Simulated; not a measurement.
## Simulated STM of V monolayer on Mo(100), started ferromagnetic

What would an STM show on V monolayer on Mo(100), started ferromagnetic at several biases?

Main program and level: unnamed code; plane-wave DFT, PBE, built-in PAW, in the first sound run; inputs show where later runs differ.

This is a report of a sequence of runs, with most program output left out.

**1. The starting structure**

The cell holds 12 atoms: 10 Mo and 2 V. Its edges and angles: a = 4.455 Å, b = 4.455 Å, c = 24.869 Å, α = 90.0°, β = 90.0°, γ = 90.0°. Vacuum lies along c.

As a file:

```cif
data_structure
_symmetry_space_group_name_H-M 'P 1'
_symmetry_Int_Tables_number 1
_cell_length_a 4.4548
_cell_length_b 4.4548
_cell_length_c 24.8689
_cell_angle_alpha 90.000
_cell_angle_beta 90.000
_cell_angle_gamma 90.000
_cell_volume 493.52
loop_
_atom_site_label
_atom_site_type_symbol
_atom_site_fract_x
_atom_site_fract_y
_atom_site_fract_z
_atom_site_occupancy
Mo1 Mo 0.00000 0.50000 0.34179 1
Mo2 Mo 0.50000 0.00000 0.34179 1
Mo3 Mo 0.00000 0.00000 0.40513 1
Mo4 Mo 0.50000 0.50000 0.40513 1
Mo5 Mo 0.00000 0.50000 0.46846 1
Mo6 Mo 0.50000 0.00000 0.46846 1
Mo7 Mo 0.00000 0.00000 0.53179 1
Mo8 Mo 0.50000 0.50000 0.53179 1
Mo9 Mo 0.00000 0.50000 0.59512 1
Mo10 Mo 0.50000 0.00000 0.59512 1
V11 V 0.00000 0.00000 0.65821 1
V12 V 0.50000 0.50000 0.65821 1
```

**2. Relaxing the slab**

The structure is relaxed first, because levels and dipoles at a surface follow the positions of the outer atoms.

Contents of input.yaml:

```yaml
crystal:
  lattice:
    - [4.4547727215, 0.0, 0.0]
    - [0.0, 4.4547727215, 0.0]
    - [0.0, 0.0, 24.8688636364]
  atoms:
    - { symbol: Mo, position: [0.0, 0.5, 0.3417928589] }
    - { symbol: Mo, position: [0.5, 0.0, 0.3417928589] }
    - { symbol: Mo, position: [0.0, 0.0, 0.4051250651] }
    - { symbol: Mo, position: [0.5, 0.5, 0.4051250651] }
    - { symbol: Mo, position: [0.0, 0.5, 0.4684572713] }
    - { symbol: Mo, position: [0.5, 0.0, 0.4684572713] }
    - { symbol: Mo, position: [0.0, 0.0, 0.5317894775] }
    - { symbol: Mo, position: [0.5, 0.5, 0.5317894775] }
    - { symbol: Mo, position: [0.0, 0.5, 0.5951216837] }
    - { symbol: Mo, position: [0.5, 0.0, 0.5951216837] }
    - { symbol: V, position: [0.0, 0.0, 0.6582071411], spin: 3.0 }
    - { symbol: V, position: [0.5, 0.5, 0.6582071411], spin: 3.0 }
magnetization:
  spin_polarized: true
kpoints:
  mp_grid: { grid: [6, 6, 1] }
hamiltonian:
  xc: pbe
scf:
  occupations: { method: fermi_dirac, width: 0.1 }
  convergence: { dr2_threshold: 1.0e-08 }
efield:
  axis: 3
  dipole_correction: true
  ramp_position: 0.97
  ramp_width: 0.06
relax:
  f_tol: 0.015
  max_steps: 90
  constraints: [{ sites: [0, 1, 2, 3] }]
output:
  write_potential: true
  write_density: true
  volumetric_format: npy
```

On the command line:

```console
$ dft run input.yaml --threads 4 --pin off --max-ram 6144MiB --backend cpu --events-out ev --progress --plain --runs-dir out
```

The job ended after 3.7 min (4 threads of Arm Neoverse V1, shared host; peak memory 1.7 GiB).

Relaxation path:

| step | energy less that of the first step (eV) | largest force component (eV/Å) |
| --- | --- | --- |
| 1 | 0.0000 | 1.2388 |
| 2 | -0.2237 | 0.6355 |
| 3 | -0.2702 | 0.1386 |
| 4 | -0.2871 | 0.0823 |
| 5 | -0.2880 | 0.0108 |

The run keeps the 16 symmetry operations that it works with, so distortions that break them were not tested.

The atoms that moved most (Å):

| atom | dx | dy | dz | length |
| --- | --- | --- | --- | --- |
| V11 | 0.000 | 0.000 | -0.188 | 0.188 |
| V12 | 0.000 | 0.000 | -0.188 | 0.188 |
| Mo9 | 0.000 | 0.000 | 0.029 | 0.029 |
| Mo10 | 0.000 | 0.000 | 0.029 | 0.029 |
| Mo6 | 0.000 | 0.000 | -0.010 | 0.010 |
| Mo5 | 0.000 | 0.000 | -0.010 | 0.010 |

This step gave:

```yaml
energy_at_zero_smearing: -55377.5511 eV
total_moment: 2.617 μB
work_function_upper_face: 3.570 eV
work_function_lower_face: 3.950 eV
dipole_along_the_normal: 0.04166 e·Å
step_between_the_vacuum_levels: -0.3798 eV
```

Site moment by atom:

| atom | site moment (μB) |
| --- | --- |
| Mo1 | -0.01 |
| Mo2 | -0.01 |
| Mo3 | 0.01 |
| Mo4 | 0.01 |
| Mo5 | 0.03 |
| Mo6 | 0.03 |
| Mo7 | 0.05 |
| Mo8 | 0.05 |
| Mo9 | -0.21 |
| Mo10 | -0.21 |
| V11 | 1.23 |
| V12 | 1.23 |

The relaxation took 5 steps and lowered the energy by 0.29 eV; the largest force on the free atoms ends at 0.011 eV/Å.

The work function of the upper face is 3.57 eV.

**3. Images and spectra**

This step: plane-wave DFT, PBE, built-in PAW; Tersoff-Hamann images.

In the Tersoff-Hamann model the current follows the density of the states between the Fermi level and the bias, at the tip's place. That density is a faint tail, so the mesh is dense, empty bands are added and converged tightly, and narrow windows give the spectrum.

Contents of input.yaml:

```yaml
crystal:
  lattice:
    - [4.4547727215, 0.0, 0.0]
    - [0.0, 4.4547727215, 0.0]
    - [0.0, 0.0, 24.8688636364]
  atoms:
    - { symbol: Mo, position: [0.0, 0.5, 0.3417928589] }
    - { symbol: Mo, position: [0.5, 0.0, 0.3417928589] }
    - { symbol: Mo, position: [0.0, 0.0, 0.4051250651] }
    - { symbol: Mo, position: [0.5, 0.5, 0.4051250651] }
    - { symbol: Mo, position: [0.0, 0.5, 0.4680716504] }
    - { symbol: Mo, position: [0.5, 0.0, 0.4680716504] }
    - { symbol: Mo, position: [0.0, 0.0, 0.5317417547] }
    - { symbol: Mo, position: [0.5, 0.5, 0.5317417547] }
    - { symbol: Mo, position: [0.0, 0.5, 0.5962721691] }
    - { symbol: Mo, position: [0.5, 0.0, 0.5962721691] }
    - { symbol: V, position: [0.0, 0.0, 0.6506516509], spin: 3.0 }
    - { symbol: V, position: [0.5, 0.5, 0.6506516509], spin: 3.0 }
magnetization:
  spin_polarized: true
kpoints:
  mp_grid: { grid: [14, 14, 1] }
hamiltonian:
  xc: pbe
scf:
  occupations: { method: fermi_dirac, width: 0.05 }
  convergence: { dr2_threshold: 1.0e-09 }
  n_extra_bands: 25
efield:
  axis: 3
  dipole_correction: true
  ramp_position: 0.97
  ramp_width: 0.06
output:
  band_densities:
    - { e_range: [-0.3, 0] }
    - { e_range: [-1.0, 0] }
    - { e_range: [-2.0, 0] }
    - { e_range: [0, 0.3] }
    - { e_range: [0, 1.0] }
    - { e_range: [0, 2.0] }
    - { e_range: [-2.0, -1.8] }
    - { e_range: [-1.8, -1.6] }
    - { e_range: [-1.6, -1.4] }
    - { e_range: [-1.4, -1.2] }
    - { e_range: [-1.2, -1.0] }
    - { e_range: [-1.0, -0.8] }
    - { e_range: [-0.8, -0.6] }
    - { e_range: [-0.6, -0.4] }
    - { e_range: [-0.4, -0.2] }
    - { e_range: [-0.2, 0.0] }
    - { e_range: [0.0, 0.2] }
    - { e_range: [0.2, 0.4] }
    - { e_range: [0.4, 0.6] }
    - { e_range: [0.6, 0.8] }
    - { e_range: [0.8, 1.0] }
    - { e_range: [1.0, 1.2] }
    - { e_range: [1.2, 1.4] }
    - { e_range: [1.4, 1.6] }
    - { e_range: [1.6, 1.8] }
    - { e_range: [1.8, 2.0] }
  band_residual_tolerance: 0.0001
  dos: { projected: true, e_range: [-5, 4] }
  write_potential: true
  write_density: true
  volumetric_format: npy
```

Run time: 7.3 min. Hardware: 4 threads; peak memory 4.1 GiB.

Numbers from this step:

```yaml
energy_at_zero_smearing: -55377.5491 eV
total_moment: 2.954 μB
work_function_upper_face: 3.551 eV
work_function_lower_face: 3.952 eV
dipole_along_the_normal: 0.04395 e·Å
decay_constant_at_minus_0p3_v: 0.9597 Å⁻¹
decay_constant_at_minus_1_v: 1.011 Å⁻¹
decay_constant_at_minus_2_v: 1.044 Å⁻¹
decay_constant_at_plus_0p3_v: 0.9190 Å⁻¹
decay_constant_at_plus_1_v: 0.8915 Å⁻¹
decay_constant_at_plus_2_v: 0.8605 Å⁻¹
step_between_the_vacuum_levels: -0.4007 eV
```

Tip height over the top atom over a1 and a2. Constant current at the density 2.286e-04 e/Å^3, sample bias +0.3 V, tip polarisation 0.4 along the up spin.

Values in Å, 12 rows by 16 columns, each cell a mean:
```
3.519 3.517 3.513 3.507 3.498 3.489 3.480 3.474 3.473 3.476 3.484 3.493 3.502 3.510 3.516 3.519
3.514 3.513 3.510 3.506 3.500 3.494 3.487 3.483 3.482 3.485 3.490 3.497 3.503 3.508 3.512 3.514
3.503 3.504 3.504 3.504 3.503 3.501 3.498 3.497 3.496 3.497 3.499 3.502 3.504 3.504 3.504 3.503
3.491 3.492 3.496 3.500 3.504 3.506 3.507 3.508 3.508 3.508 3.507 3.505 3.502 3.498 3.494 3.491
3.478 3.481 3.487 3.495 3.503 3.509 3.514 3.516 3.517 3.515 3.512 3.507 3.499 3.491 3.484 3.479
3.471 3.475 3.482 3.492 3.502 3.510 3.516 3.519 3.520 3.518 3.514 3.507 3.498 3.488 3.479 3.472
3.473 3.476 3.484 3.493 3.502 3.510 3.516 3.519 3.519 3.517 3.513 3.507 3.498 3.489 3.480 3.474
3.482 3.485 3.490 3.497 3.503 3.508 3.512 3.514 3.514 3.513 3.510 3.506 3.500 3.494 3.487 3.483
3.496 3.497 3.499 3.502 3.504 3.504 3.504 3.503 3.503 3.504 3.504 3.504 3.503 3.501 3.498 3.497
3.508 3.508 3.507 3.505 3.502 3.498 3.494 3.491 3.491 3.492 3.496 3.500 3.504 3.506 3.507 3.508
3.517 3.515 3.512 3.507 3.499 3.491 3.484 3.479 3.478 3.481 3.487 3.495 3.503 3.509 3.514 3.516
3.520 3.518 3.514 3.507 3.498 3.488 3.479 3.472 3.471 3.475 3.482 3.492 3.502 3.510 3.516 3.519
```
Columns: a1 from 0 to 0.967; rows upwards: a2 from 0 to 0.967.

Tip height over the top atom over a1 and a2. Constant current at the density 8.651e-04 e/Å^3, sample bias +1 V, tip polarisation 0.4 along the up spin.

Ten even steps from '0' (3.41 Å) to '9' (3.57 Å), each cell a mean:
```
999987654322100000122345678999
999887654432110001123445678899
888877654433221112233445677888
777766655443333333334455666777
666655555444444444444455555666
444445555555555555555555554444
333344455566677777666555444333
222233455667788888776655433222
111123445678889998887654432111
000122345678999999987654322100
000112345678999999987654321100
000122345678999999987654322100
001123445678899999887654432110
112233445677888888877654433221
333334455666777777766655443333
444444455555666666655555444444
555555555554444444445555555555
777666555444333333344455566677
888776655433222222233455667788
998887654432111111123445678889
999987654322100000122345678999
999987654321100000112345678999
```
Columns: a1 from 0 to 0.967; rows upwards: a2 from 0 to 0.967.

Tip height over the top atom over a1 and a2. Constant current at the density 9.534e-05 e/Å^3, sample bias -0.3 V.

Values in Å, 12 rows by 16 columns, each cell a mean:
```
3.466 3.472 3.482 3.494 3.503 3.510 3.514 3.515 3.515 3.514 3.512 3.507 3.499 3.489 3.477 3.468
3.480 3.484 3.492 3.500 3.507 3.511 3.512 3.512 3.512 3.512 3.512 3.509 3.504 3.497 3.488 3.481
3.496 3.499 3.503 3.507 3.509 3.509 3.507 3.504 3.504 3.505 3.508 3.509 3.509 3.506 3.501 3.497
3.507 3.509 3.510 3.510 3.508 3.503 3.496 3.491 3.490 3.493 3.499 3.505 3.509 3.510 3.509 3.508
3.514 3.513 3.512 3.509 3.502 3.493 3.483 3.475 3.473 3.478 3.487 3.497 3.506 3.511 3.513 3.514
3.515 3.514 3.512 3.507 3.498 3.487 3.475 3.465 3.463 3.469 3.480 3.492 3.503 3.510 3.513 3.515
3.515 3.514 3.512 3.507 3.499 3.489 3.477 3.468 3.466 3.472 3.482 3.494 3.503 3.510 3.514 3.515
3.512 3.512 3.512 3.509 3.504 3.497 3.488 3.481 3.480 3.484 3.492 3.500 3.507 3.511 3.512 3.512
3.504 3.505 3.508 3.509 3.509 3.506 3.501 3.497 3.496 3.499 3.503 3.507 3.509 3.509 3.507 3.504
3.490 3.493 3.499 3.505 3.509 3.510 3.509 3.508 3.507 3.509 3.510 3.510 3.508 3.503 3.496 3.491
3.473 3.478 3.487 3.497 3.506 3.511 3.513 3.514 3.514 3.513 3.512 3.509 3.502 3.493 3.483 3.475
3.463 3.469 3.480 3.492 3.503 3.510 3.513 3.515 3.515 3.514 3.512 3.507 3.498 3.487 3.475 3.465
```
Columns: a1 from 0 to 0.967; rows upwards: a2 from 0 to 0.967.

Tip height over the top atom over a1 and a2. Constant current at the density 2.369e-04 e/Å^3, sample bias -1 V.

Ten even steps from '0' (3.464 Å) to '9' (3.522 Å), each cell a mean:
```
001123456788999999988765432110
111234566788999999988766543211
222344567788889998888776544322
344455667777888888877776655444
555566677777777777777777666555
666677777666655555666677777666
777777776655444444455667777777
888888776554332223345567788888
999988766543221112234566788999
999988765432110001123456788999
999988765432100000123456788999
999988765432110001123456788999
999988766543211111234566788999
998888776544322222344567788889
888877776655444344455667777888
777777777666555555566677777777
555666677777666666677777666655
444455667777777777777776655444
223345567788888888888776554332
112234566788999999988766543221
001123456788999999988765432110
000123456788999999988765432100
```
Columns: a1 from 0 to 0.967; rows upwards: a2 from 0 to 0.967.

Density over a1 and a2. Constant height 3.5 Å over the top atom, sample bias +2 V, tip polarisation 0.4 along the up spin.

Ten even steps from '0' (1.31 × 1e-3 e/Å³) to '9' (1.88 × 1e-3 e/Å³), each cell a mean:
```
999887654321100000112345678899
998876654321100000112345667889
888776554332211111223345567788
766665544333222222233344556666
555555444444333333344444455555
444444444445555555554444444444
223333444556666666665544433332
112223345566777777766554332221
001122345667888988876654322110
000112345678899999887654321100
000012345678899999887654321000
000112345678899999887654321100
000112345667889998876654321100
111223345567788888776554332211
222233344556666766665544333222
333344444455555555555444444333
555554444444444444444444445555
666665544433332223333444556666
777766554332221112223345566777
988876654322110001122345667888
999887654321100000112345678899
999887654321000000012345678899
```
Columns: a1 from 0 to 0.967; rows upwards: a2 from 0 to 0.967.

Table of local density of states 4 A over the top atom by energy, zero at the Fermi level; values in e/(Å³ eV):

| energy (eV) | mean over the cell | over the first top atom | over the second top atom | over V (atom 11) | over Mo (atom 9) |
| --- | --- | --- | --- | --- | --- |
| -1.90 | 3.7e-6 | 2.7e-6 | 2.7e-6 | 2.7e-6 | 4.7e-6 |
| -1.70 | 7.7e-6 | 6.7e-6 | 6.7e-6 | 6.7e-6 | 8.7e-6 |
| -1.50 | 1.4e-5 | 1.3e-5 | 1.3e-5 | 1.3e-5 | 1.5e-5 |
| -1.30 | 3.4e-5 | 3.2e-5 | 3.2e-5 | 3.2e-5 | 3.6e-5 |
| -1.10 | 4.4e-5 | 4.0e-5 | 4.0e-5 | 4.0e-5 | 4.7e-5 |
| -0.90 | 3.7e-5 | 3.3e-5 | 3.3e-5 | 3.3e-5 | 4.1e-5 |
| -0.70 | 4.0e-5 | 3.5e-5 | 3.5e-5 | 3.5e-5 | 4.6e-5 |
| -0.50 | 6.7e-5 | 6.3e-5 | 6.3e-5 | 6.3e-5 | 7.0e-5 |
| -0.30 | 2.2e-4 | 2.2e-4 | 2.2e-4 | 2.2e-4 | 2.2e-4 |
| -0.10 | 6.7e-5 | 6.1e-5 | 6.1e-5 | 6.1e-5 | 7.0e-5 |
| 0.10 | 1.5e-4 | 1.5e-4 | 1.5e-4 | 1.5e-4 | 1.5e-4 |
| 0.30 | 3.1e-4 | 3.2e-4 | 3.2e-4 | 3.2e-4 | 3.1e-4 |
| 0.50 | 4.6e-4 | 4.7e-4 | 4.7e-4 | 4.7e-4 | 4.4e-4 |
| 0.70 | 5.2e-4 | 5.7e-4 | 5.7e-4 | 5.7e-4 | 4.9e-4 |
| 0.90 | 3.2e-4 | 3.8e-4 | 3.8e-4 | 3.8e-4 | 2.6e-4 |
| 1.10 | 3.9e-4 | 4.3e-4 | 4.3e-4 | 4.3e-4 | 3.5e-4 |
| 1.30 | 3.4e-4 | 3.8e-4 | 3.8e-4 | 3.8e-4 | 2.9e-4 |
| 1.50 | 3.3e-4 | 3.7e-4 | 3.7e-4 | 3.7e-4 | 2.9e-4 |
| 1.70 | 5.4e-4 | 6.1e-4 | 6.1e-4 | 6.1e-4 | 4.8e-4 |
| 1.90 | 3.6e-4 | 4.3e-4 | 4.3e-4 | 4.3e-4 | 2.9e-4 |

The spin polarisation of the vacuum states at 4 A by energy, zero at the Fermi level:

| energy (eV) | mean over the cell | over the first top atom | over the second top atom | over V (atom 11) | over Mo (atom 9) |
| --- | --- | --- | --- | --- | --- |
| -1.90 | 0.339 | 0.334 | 0.334 | 0.334 | 0.332 |
| -1.70 | 0.482 | 0.518 | 0.518 | 0.518 | 0.447 |
| -1.50 | 0.318 | 0.352 | 0.352 | 0.352 | 0.288 |
| -1.30 | 0.776 | 0.772 | 0.772 | 0.772 | 0.780 |
| -1.10 | 0.112 | 0.0924 | 0.0924 | 0.0924 | 0.129 |
| -0.90 | 0.0794 | 0.0502 | 0.0502 | 0.0502 | 0.0931 |
| -0.70 | -0.117 | -0.127 | -0.127 | -0.127 | -0.125 |
| -0.50 | 0.547 | 0.613 | 0.613 | 0.613 | 0.483 |
| -0.30 | 0.893 | 0.912 | 0.912 | 0.912 | 0.873 |
| -0.10 | 0.527 | 0.602 | 0.602 | 0.602 | 0.452 |
| 0.10 | 0.707 | 0.781 | 0.781 | 0.781 | 0.636 |
| 0.30 | 0.587 | 0.656 | 0.656 | 0.656 | 0.518 |
| 0.50 | -0.604 | -0.589 | -0.589 | -0.589 | -0.623 |
| 0.70 | -0.107 | -0.0521 | -0.0521 | -0.0521 | -0.162 |
| 0.90 | 0.104 | 0.229 | 0.229 | 0.229 | -0.0513 |
| 1.10 | -0.166 | -0.0896 | -0.0896 | -0.0896 | -0.246 |
| 1.30 | -0.356 | -0.246 | -0.246 | -0.246 | -0.485 |
| 1.50 | -0.540 | -0.467 | -0.467 | -0.467 | -0.621 |
| 1.70 | -0.851 | -0.820 | -0.820 | -0.820 | -0.884 |
| 1.90 | -0.494 | -0.546 | -0.546 | -0.546 | -0.424 |

States from -1 to 0 eV. The planar mean of the window's density by height over the top atom:

| height over the top atom (Å) | planar mean of the window's density (e/Å³) |
| --- | --- |
| 1.50 | 0.0117 |
| 1.75 | 0.00738 |
| 2.00 | 0.00458 |
| 2.25 | 0.00282 |
| 2.50 | 0.00173 |
| 2.75 | 0.00105 |
| 3.00 | 6.4e-4 |
| 3.25 | 3.9e-4 |
| 3.50 | 2.4e-4 |
| 3.75 | 1.4e-4 |
| 4.00 | 8.7e-5 |
| 4.25 | 5.2e-5 |
| 4.50 | 3.1e-5 |
| 4.75 | 1.9e-5 |
| 5.00 | 1.1e-5 |
| 5.25 | 6.7e-6 |
| 5.50 | 4.0e-6 |
| 5.75 | 2.4e-6 |
| 6.00 | 1.4e-6 |
| 6.25 | 8.4e-7 |
| 6.50 | 5.0e-7 |
| 6.75 | 3.0e-7 |
| 7.00 | 1.8e-7 |

Projected DOS per atom over height of the atomic layer and energy from the Fermi level. Layers: Mo2 Mo2 Mo2 Mo2 Mo2 V2 from below.

Ten even steps from '0' (0.11 states/eV) to '9' (2.87 states/eV), each cell a mean:
```
244556
445558
956647
754327
332229
311114
511114
912217
821217
311223
423444
434454
443374
333252
464452
365662
464452
345530
134430
035430
035420
012110
```
Columns: height of the atomic layer (Å) from 8.5 to 16.2 (not evenly spaced); rows upwards: energy from the Fermi level (eV) from -4.97 to 2.31.

Site moment by atom:

| atom | site moment (μB) |
| --- | --- |
| Mo1 | 0.03 |
| Mo2 | 0.03 |
| Mo3 | 0.00 |
| Mo4 | 0.00 |
| Mo5 | 0.05 |
| Mo6 | 0.05 |
| Mo7 | 0.06 |
| Mo8 | 0.06 |
| Mo9 | -0.21 |
| Mo10 | -0.21 |
| V11 | 1.31 |
| V12 | 1.31 |

Spin density in the ca plane at fractional y = 0.000, with atoms of Mo and V within 0.2 Å of it.

Ten even steps from '0' (-0.1 e/Å³) to '9' (1.5 e/Å³), each cell a mean:
```
00000000000000000000001574100000000000000000
00000000000000000000001221100000000000000000
00000000000000000000000000000000000000000000
00000000000000000000000000000000000000000000
00000000000000000000000000000000000000000000
00000000000000000000000000000000000000000000
00000000000000000000000000000000000000000000
00000000000000000000000000000000000000000000
00000000000000000000000000000000000000000000
00000000000000000000001111000000000000000000
00000000000000000000001343100000000000000000
00000000000000000000002694100000000000000000
```
Columns run along c (16.0 Å, from fractional 0.30 to 0.95 of the cell), rows up along a (4.5 Å). Atoms in or near the plane, at fractional coordinates: Mo at (0.34, 0.50), Mo at (0.41, 0.00), Mo at (0.47, 0.50), Mo at (0.53, 0.00), Mo at (0.60, 0.50), V at (0.65, 0.00).

Band density in the ca plane at fractional y = 0.000, with atoms of Mo and V within 0.2 Å of it.

Ten steps, logarithmic in the rise over the least value, from '0' (0.00 Å⁻³) to '9' (0.58 Å⁻³), each cell a mean:
```
11111244431112344421125897421000000000000000
12222333321122344421124666421000000000000000
23344332112223332211123443221000000000000000
35666431113443221112333322211000000000000000
45777531124554321124443221110000000000000000
35676521124444321124442111110000000000000000
35777521124554321124443221110000000000000000
35676531113444321123333222110000000000000000
34455421112333322111223333211000000000000000
22333333221222333311124554321000000000000000
11122244431122344421125787421000000000000000
11111134421112344421125998421000000000000000
```
Columns run along c (16.0 Å, from fractional 0.30 to 0.95 of the cell), rows up along a (4.5 Å). Atoms in or near the plane, at fractional coordinates: Mo at (0.34, 0.50), Mo at (0.41, 0.00), Mo at (0.47, 0.50), Mo at (0.53, 0.00), Mo at (0.60, 0.50), V at (0.65, 0.00).

[end of part 1 of 2]

[Logs are printed without paths, hosts, clocks, repeated set-up lines and the standing remarks that a program may print on its own settings, such as how far it seeks lower states.]

[Hosts, paths, dates, database ids (printed as entryN), source tags and the programs' standing remarks are cut or masked in the printed files.]
